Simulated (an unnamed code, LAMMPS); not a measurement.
# Molecular dynamics of liquid 1,3,5-triphenylbenzene at 473 K (126 atoms), part 3 of 3

Aim: follow liquid 1,3,5-triphenylbenzene at 473 K (126 atoms) for a short time with forces from DFT, then look at structure and electrons in the last frame.

unnamed code; Kohn-Sham DFT, PBE+D3(BJ), PAW (set soft_2), plane waves.

The cell: 72 C and 54 H. The network of contacts between molecules at the start is that of the classical potential that made the cell. The density was typed from a rule of thumb and may lie off the real one at this temperature. The Brillouin zone is sampled at Γ only, in a cell whose shortest periodic width is 11 Å.

So far, density (g/cm³): step 5 (structure statistics late in the run) 1.03.

### Step 6. Single point at the last frame

The last frame is solved once more, with the analyses that the dynamics left out.

Contents of input.yaml:

```yaml
crystal:
  lattice:
    - [11.40104, 0.0, 0.0]
    - [0.0, 11.40104, 0.0]
    - [0.0, 0.0, 11.40104]
  atoms:
    - { symbol: C, position: [0.97024, 0.28835, 0.00114] }
    - { symbol: C, position: [0.89488, 0.26598, 0.0985] }
    - { symbol: C, position: [0.81795, 0.35203, 0.15113] }
    - { symbol: C, position: [0.8167, 0.46405, 0.09535] }
    - { symbol: C, position: [0.89686, 0.48204, 0.00323] }
    - { symbol: C, position: [0.97346, 0.39999, 0.94899] }
    - { symbol: C, position: [0.0493, 0.42722, 0.84172] }
    - { symbol: C, position: [0.05591, 0.34157, 0.74901] }
    - { symbol: C, position: [0.11995, 0.35708, 0.6452] }
    - { symbol: C, position: [0.14472, 0.26015, 0.55799] }
    - { symbol: C, position: [0.06016, 0.17655, 0.52416] }
    - { symbol: C, position: [0.0876, 0.07581, 0.4634] }
    - { symbol: C, position: [0.2046, 0.05838, 0.4338] }
    - { symbol: C, position: [0.28995, 0.13732, 0.47011] }
    - { symbol: C, position: [0.262, 0.24462, 0.53047] }
    - { symbol: C, position: [0.1693, 0.46526, 0.62765] }
    - { symbol: C, position: [0.16651, 0.55604, 0.7158] }
    - { symbol: C, position: [0.23475, 0.66771, 0.70318] }
    - { symbol: C, position: [0.36249, 0.67106, 0.67695] }
    - { symbol: C, position: [0.41716, 0.7804, 0.65771] }
    - { symbol: C, position: [0.36481, 0.8877, 0.67663] }
    - { symbol: C, position: [0.24924, 0.88711, 0.70831] }
    - { symbol: C, position: [0.18412, 0.78444, 0.71049] }
    - { symbol: C, position: [0.11465, 0.53076, 0.82043] }
    - { symbol: H, position: [0.01978, 0.21288, 0.97522] }
    - { symbol: H, position: [0.906, 0.17756, 0.13319] }
    - { symbol: H, position: [0.76449, 0.32975, 0.23282] }
    - { symbol: H, position: [0.75689, 0.54042, 0.11499] }
    - { symbol: H, position: [0.88149, 0.56555, 0.95802] }
    - { symbol: H, position: [0.01854, 0.2559, 0.7624] }
    - { symbol: H, position: [0.97061, 0.19429, 0.5501] }
    - { symbol: H, position: [0.02488, 0.01389, 0.42623] }
    [... 88 atom lines left out ...]
    - { symbol: H, position: [0.57862, 0.86685, 0.14793] }
    - { symbol: H, position: [0.6831, 0.05304, 0.12853] }
    - { symbol: H, position: [0.7846, 0.14569, 0.28098] }
    - { symbol: H, position: [0.78127, 0.04401, 0.5011] }
    - { symbol: H, position: [0.67761, 0.83314, 0.49764] }
    - { symbol: H, position: [0.70839, 0.64486, 0.43768] }
kpoints:
  mp_grid: { grid: [1, 1, 1] }
hamiltonian:
  xc: pbe
  dispersion: d3bj
scf:
  occupations: { method: fixed }
output:
  forces: true
  stress: true
  populations: true
  dos:
    method: { smearing: { sigma: 0.08 } }
    de: 0.1
    projected: { site_lists: { C: [C], H: [H] } }
  eigenvalues: true
  write_density: true
  write_potential: true
  volumetric_format: npy
```

On the command line:

```bash
dft run input.yaml --threads 4 --pin off --max-ram 8192MiB --backend cpu --events-out ev --progress --plain --runs-dir out
```

Numbers of over 12 decimals in the logs are rounded to 6 here.

Log:

```text
[...]
Crystal: 126 atoms, lattice volume = 1481.950 Å³
Basis set: ecut = 420 eV, 28887 PW (Γ), exchange–correlation on 160×160×160 points (8 copies of the dense FFT grid, shifted against one another)
Bands: 297, of which v1, the nominal top of the filled ones, is band 171 counted from 1 (170 counted from 0)
Symmetry: 1 space group operations
[...]
k-points: 1
[...]
SCF iter   1: F=—  HF=-18926.631200 eV  |F-HF|=—  |Δ(HF+E_count)|=         —  Δρ=3.14e-3  dr2=2.11e-1  ethr=1.77e-3  ⟨swp⟩=5.0  Hψ=1034  notcnv=0  defer=123
[...]
SCF iter   9: F=-18926.624019 eV  HF=-18926.624019 eV  |F-HF|=1.94e-8  |Δ(HF+E_count)|=   6.05e-8  Δρ=1.60e-6  dr2=5.90e-8  ethr=2.92e-11  ⟨swp⟩=24.0  Hψ=3037  notcnv=0
SCF 1 converged in 9 iterations: F = -18926.624019 eV  dr2 = 5.90e-8
[...]
WARN: The input density's exchange-correlation potential varies sharply where the density is thin. Do not read a vacuum level from v_tot or v_xc, or from such a field of the output density. On a cell that repeats whose density bears no net charge and no dipole along the vacuum's axis use v_es (v_loc + v_h of the components); [...]
SCF converged after 9 iterations
Free energy (F): -18926.624019 eV
[...]
Internal energy: -18926.624019 eV  (E = F + TS)
E sigma→0 (E₀):  -18926.624019 eV
Fermi energy:    -0.247559 eV
[...]
--- Forces (eV/Å), atoms counted from 1 ---
  atom   1  C     -1.35409273     0.35546112     1.23743532
  atom   2  C     -0.03264551     1.07947742     0.08308692
  atom   3  C      0.52552999    -0.49253423    -0.28624810
  atom   4  C      0.45957923    -0.65313002     0.08055236
  atom   5  C     -0.64492730     0.89732031    -1.15144999
  atom   6  C      0.34522010     0.15722155     0.14412469
  atom   7  C     -0.25360698    -0.87505395    -0.78559794
  atom   8  C     -0.07935214     0.34095185     1.03555053
  atom   9  C     -0.45011844    -0.38065397    -0.37604354
  atom  10  C     -0.56221230     0.33874607     1.20812664
  atom  11  C     -0.51577760     0.59308428     0.55420635
  atom  12  C      0.36806916    -0.24891108    -1.13146801
  atom  13  C      0.53012118     0.44613864     0.26460084
  atom  14  C      0.02461560     0.93653144     0.58282174
[...]
atom 125  H      0.66117886     0.96649367     0.58411666
  atom 126  H      0.74700052    -0.09230364    -0.11528935
  max |Σ_I F_I| component: 6.72e-5 eV/Å
--- Stress (GPa, compression-positive) ---
       -1.840208      -0.301133      -0.120920
       -0.301133      -3.978275      -0.065476
       -0.120920      -0.065477      -1.253181
  P = ⅓ Tr σ = -2.3572 GPa (-23.572 kbar)
--- Band table (eV) ---
[...]
--- Löwdin populations: 126 sites ---
  site symbol       q [e]
     0      C      4.1381
     1      C      4.1295
     2      C      4.1312
[...]
125      H      0.8137
  spilling = 0.011909 (of n_electrons = 342.000000)
```

Elapsed: 14 s, on 4 threads of Arm Neoverse V2, shared host; peak memory 1.5 GiB; 53 s of CPU time.

The program notes that the exchange-correlation potential is rough where the density is thin.

Numbers from this run:

```
free energy                                      : -18926.6240 eV
free energy per atom                             : -150.2113 eV/atom
SCF cycles                                       : 9
pressure                                         : -2.357 GPa
r.m.s. force component                           : 1.057 eV/Å
longest force                                    : 4.517 eV/Å
Fermi energy                                     : -0.2476 eV
gap (highest filled to lowest empty level) : 3.134 eV
spilling of the projection                       : 0.01191
```

Length of the force by element:

| element | coordination | atoms | mean length of the force (eV/Å) | spread | least | most |
| --- | --- | --- | --- | --- | --- | --- |
| C | all | 72 | 1.94 | 0.938 | 0.264 | 4.52 |
| H | all | 54 | 1.09 | 0.657 | 0.127 | 3.49 |

Löwdin charges by element (they lack the spilled electrons, 0.032 e an atom on average):

| element | coordination | atoms | mean charge (e) | spread | least | most |
| --- | --- | --- | --- | --- | --- | --- |
| C | all | 72 | -0.0861 | 0.0749 | -0.155 | 0.0535 |
| H | all | 54 | 0.190 | 0.0131 | 0.144 | 0.227 |

States in the cell by windows of 1 eV, zero at the Fermi level; the larger projections on atomic orbitals stand beside the total:

| from (eV) | to (eV) | total | C p | H s | C s |
| --- | --- | --- | --- | --- | --- |
| -17 | -16 | 7.3 | 0.9 | 0.5 | 5.8 |
| -16 | -15 | 16.7 | 3.1 | 1.2 | 12.1 |
| -15 | -14 | 8.9 | 2.6 | 0.6 | 5.6 |
| -14 | -13 | 13.3 | 3.7 | 1.3 | 8.2 |
| -13 | -12 | 25.5 | 7.5 | 2.6 | 15.2 |
| -12 | -11 | 0.2 | 0.1 | 0.0 | 0.1 |
| -11 | -10 | 11.1 | 6.0 | 1.2 | 3.7 |
| -10 | -9 | 24.6 | 13.1 | 3.3 | 7.9 |
| -9 | -8 | 12.9 | 7.9 | 1.7 | 3.1 |
| -8 | -7 | 13.1 | 9.0 | 2.9 | 0.9 |
| -7 | -6 | 22.6 | 14.8 | 4.9 | 2.5 |
| -6 | -5 | 36.6 | 27.4 | 6.0 | 2.7 |
| -5 | -4 | 32.0 | 25.1 | 5.8 | 0.7 |
| -4 | -3 | 38.5 | 32.5 | 5.3 | 0.4 |
| -3 | -2 | 30.7 | 23.9 | 6.4 | 0.2 |
| -2 | -1 | 17.2 | 16.8 | 0.2 | 0.1 |
| -1 | 0 | 29.4 | 29.1 | 0.1 | 0.2 |
| 0 | 1 | 1.4 | 1.4 | 0.0 | 0.0 |
| 1 | 3 | 0.0 | 0.0 | 0.0 | 0.0 |
| 3 | 4 | 26.1 | 24.2 | 0.3 | 0.3 |
| 4 | 5 | 19.2 | 15.7 | 1.2 | 0.5 |

The curve was stored every 0.100 eV, coarse against its broadening of 0.08 eV, so these counts are rough.

With fixed occupations the program's Fermi level is the highest filled level; weight inside the gap is the broadening of levels at its edges.

The levels nearest the highest filled one (over half full), pooled over k-points and spins:

| level less the highest filled one (eV) | occupation |
| --- | --- |
| -0.377 | 2 |
| -0.279 | 2 |
| -0.264 | 2 |
| -0.177 | 2 |
| -0.0741 | 2 |
| 0 | 2 |
| 3.13 | 0 |
| 3.20 | 0 |
| 3.22 | 0 |
| 3.35 | 0 |
| 3.48 | 0 |
| 3.60 | 0 |

Electrostatic potential energy in the ab plane at fractional z = 0.106, with atoms of C and H within 0.2 Å of it. With pseudopotentials it is smooth inside the atoms' cores, unlike the true potential.

Ten even steps from '0' (-51 eV) to '9' (5 eV), each cell a mean:
```
43015546348999999999999999996410
37664003469999999999999999999610
89986215899999999989999999999866
99998778999999999989999999999988
99998668999999999999999999999989
99999888889999999999999999999999
99999999889999999999999999999999
99999999888999999999999999999999
99999999744899999999999999999999
99999985545888899999999989999999
99999972588877899999999636999999
99999998999988899999999744468999
99999999999843689998999960017999
99999999888610266763799973148999
99999998622654520266899986578999
99999998512688730379999985357899
99999999756899875789999998752369
99999998400688851489999999830048
99999976300444663689999999963479
99999953666611688999999999997589
99999998999866899999999999998899
99999999999988999999988999999999
98779999999999999999965899999999
84127999999999999999988999984577
```
Columns run along a (11.4 Å; values clipped at the 3rd and 97th percentile), rows up along b (11.4 Å). Atoms in or near the plane, at fractional coordinates: C at (0.89, 0.27), C at (0.82, 0.46), H at (0.76, 0.54), C at (0.18, 0.92), C at (0.97, 0.95), C at (0.51, 0.37), C at (0.30, 0.24), H at (0.27, 0.95), H at (0.89, 0.00), H at (0.23, 0.57), H at (0.60, 0.42), H at (0.22, 0.19).

Valence density in the ab plane at fractional z = 0.106, with atoms of C and H within 0.2 Å of it. It is the smooth field of the valence electrons, not physical close to the nuclei.

Values in e/Å³, 13 rows by 16 columns, each cell a mean:
```
1.6 1.4 1.6 1.5 1.2 0.1 0.0 0.0 0.0 0.1 0.1 0.1 0.0 0.1 1.0 1.7
0.4 0.3 1.1 1.2 0.3 0.1 0.0 0.0 0.1 0.3 0.1 0.0 0.0 0.0 0.3 0.9
0.3 0.3 0.6 0.6 0.3 0.1 0.1 0.0 0.0 0.1 0.0 0.0 0.0 0.0 0.2 0.3
0.1 0.2 0.2 0.2 0.5 0.3 0.1 0.0 0.0 0.0 0.0 0.0 0.0 0.0 0.0 0.1
0.0 0.0 0.0 0.3 0.9 0.7 0.3 0.1 0.1 0.0 0.0 0.0 0.0 0.0 0.0 0.0
0.0 0.0 0.1 0.8 1.1 0.7 0.7 0.4 0.1 0.0 0.0 0.2 0.7 0.2 0.1 0.0
0.0 0.0 0.0 0.1 0.2 0.3 1.0 0.5 0.1 0.1 0.1 0.3 1.4 1.3 0.4 0.1
0.0 0.0 0.0 0.4 0.7 1.1 1.5 1.6 1.2 1.0 0.2 0.1 1.0 1.5 0.4 0.1
0.1 0.0 0.0 0.3 1.2 1.2 0.4 1.0 1.5 0.5 0.1 0.1 0.6 1.3 0.8 0.3
0.1 0.0 0.0 0.4 1.5 1.5 0.6 0.9 1.2 0.4 0.0 0.0 0.2 0.9 1.7 0.7
0.0 0.0 0.1 0.9 1.1 1.3 1.3 0.9 0.5 0.2 0.1 0.0 0.0 0.3 1.0 0.3
0.1 0.2 0.1 0.1 0.1 0.2 0.6 0.2 0.0 0.0 0.1 0.2 0.0 0.0 0.1 0.1
0.8 1.1 0.4 0.2 0.1 0.1 0.1 0.1 0.0 0.0 0.4 0.5 0.1 0.1 0.7 0.5
```
Columns run along a (11.4 Å), rows up along b (11.4 Å). Atoms in or near the plane, at fractional coordinates: C at (0.89, 0.27), C at (0.82, 0.46), H at (0.76, 0.54), C at (0.18, 0.92), C at (0.97, 0.95), C at (0.51, 0.37), C at (0.30, 0.24), H at (0.27, 0.95), H at (0.89, 0.00), H at (0.23, 0.57), H at (0.60, 0.42), H at (0.22, 0.19).

Mean Löwdin charges: C -0.09, H +0.19 e (they miss 1.2 % of the electrons, so they add up to more than the cell's charge). The largest share in the top eV of filled states is C p (99 % of the projected weight), and in the lowest eV of empty states C p (98 % of the projected weight).

A closer look about C63, which bears the longest force: 15 atoms, nearest first, numbered in the order of the input, with positions taken from that point.

| atom | x | y | z | distance (Å) | bonds | Löwdin charge (e) | Fx | Fy | Fz (eV/Å) |
| --- | --- | --- | --- | --- | --- | --- | --- | --- | --- |
| C63 | 0.00 | 0.00 | 0.00 | 0.00 | 3 | -0.15 | 0.28 | -4.50 | -0.20 |
| H81 | 0.77 | 0.30 | -0.62 | 1.03 | 1 | 0.22 | 1.61 | 1.54 | -1.24 |
| C62 | -0.79 | 0.73 | 0.80 | 1.34 | 3 | -0.13 | -2.35 | -0.65 | 2.26 |
| C64 | -0.08 | -1.47 | -0.02 | 1.47 | 3 | -0.14 | -2.26 | 0.91 | 0.96 |
| H80 | -0.73 | 1.79 | 0.99 | 2.17 | 1 | 0.21 | 0.32 | 0.54 | -0.32 |
| H82 | 0.50 | -2.08 | -0.70 | 2.25 | 1 | 0.20 | 0.65 | 0.12 | -0.28 |
| C61 | -1.80 | 0.05 | 1.60 | 2.40 | 3 | -0.15 | 1.29 | -1.53 | -1.71 |
| C65 | -1.10 | -2.16 | 0.69 | 2.52 | 3 | -0.15 | 0.18 | 3.68 | -0.21 |
| C60 | -2.05 | -1.36 | 1.48 | 2.87 | 3 | 0.05 | 2.43 | -0.05 | -0.90 |
| H111 | -0.42 | 2.73 | -1.32 | 3.06 | 1 | 0.17 | -0.53 | 1.07 | -0.72 |
| H79 | -2.28 | 0.66 | 2.31 | 3.32 | 1 | 0.19 | -1.04 | 0.50 | 0.67 |
| H70 | 1.29 | -1.52 | 2.69 | 3.35 | 1 | 0.20 | -0.20 | 0.68 | -0.27 |
| H83 | -1.30 | -3.19 | 0.47 | 3.47 | 1 | 0.21 | -0.07 | -0.82 | 0.09 |
| H124 | 0.18 | 1.45 | -3.23 | 3.55 | 1 | 0.19 | 0.19 | -0.07 | -1.42 |
| H125 | -1.00 | -0.96 | -3.27 | 3.55 | 1 | 0.19 | 0.66 | 0.97 | 0.58 |

The column of bonds counts only the pairs C-C within 1.85 Å, C-H within 1.34 Å; other neighbours, such as metal atoms beside each other in a compound, aren't counted, and periodic images can show an atom twice.

### Step 7. Results

| Quantity | Value |
| --- | --- |
| mean temperature, second half | 463.6 K |
| temperature swing, second half | 28.38 K |
| slope of the conserved energy against time, by least squares | -0.161 meV/atom/ps |
| free energy per atom | -150.2113 eV/atom |
| pressure | -2.357 GPa |
| r.m.s. force component | 1.057 eV/Å |
| gap (highest filled to lowest empty level) | 3.134 eV |
| wall time of the 3 DFT runs | 29 min |

Over the second half of 216 fs the temperature averages 464 K with swings of 28 K r.m.s. The conserved energy stays within 0.11 meV/atom, peak to peak. The run spans 0.22 ps, too short for its means to be equilibrium values. With the cutoffs above, all C atoms have 3 and all H atoms have 1 bonded neighbour. Between filled and empty levels lie 3.13 eV (at Γ alone); a semilocal functional tends to put such gaps too low. In a disordered cell it changes from sample to sample and from frame to frame.

What to keep in mind: The network of contacts between molecules at the start is that of the classical potential that made the cell; DFT moved the atoms only locally, and no bond changed. The pressure of -2.4 GPa is that of one thermal frame at a volume set beforehand, without the kinetic term and with the strain of bonds inside molecules.

Against the measurements quoted at the start:

| quantity | measured | this cell | difference | method of the measurement |
| --- | --- | --- | --- | --- |
| nearest C–H distance | 1.1 Å | 1.09 Å | -0.7 % | X-ray diffraction (DRDF maximum) |
| nearest C–C distance | 1.38 Å | 1.42 Å | +3.2 % | X-ray diffraction (DRDF maximum) |

The cell differs from the measured distances by up to 3.2 %. Distances of this cell are positions of the first main peak of g(r), or bond means where the peak is narrow; means over all bonds within a cutoff lie farther out for broad shells. The network comes from the model that made the cell; DFT moved the atoms only locally, and no bond changed.

[Logs are printed without paths, hosts, clocks, repeated set-up lines and the standing remarks that a program may print on its own settings, such as how far it seeks lower states.]

[Hosts, paths, dates, database ids (printed as entryN), source tags and the programs' standing remarks are cut or masked in the printed files.]
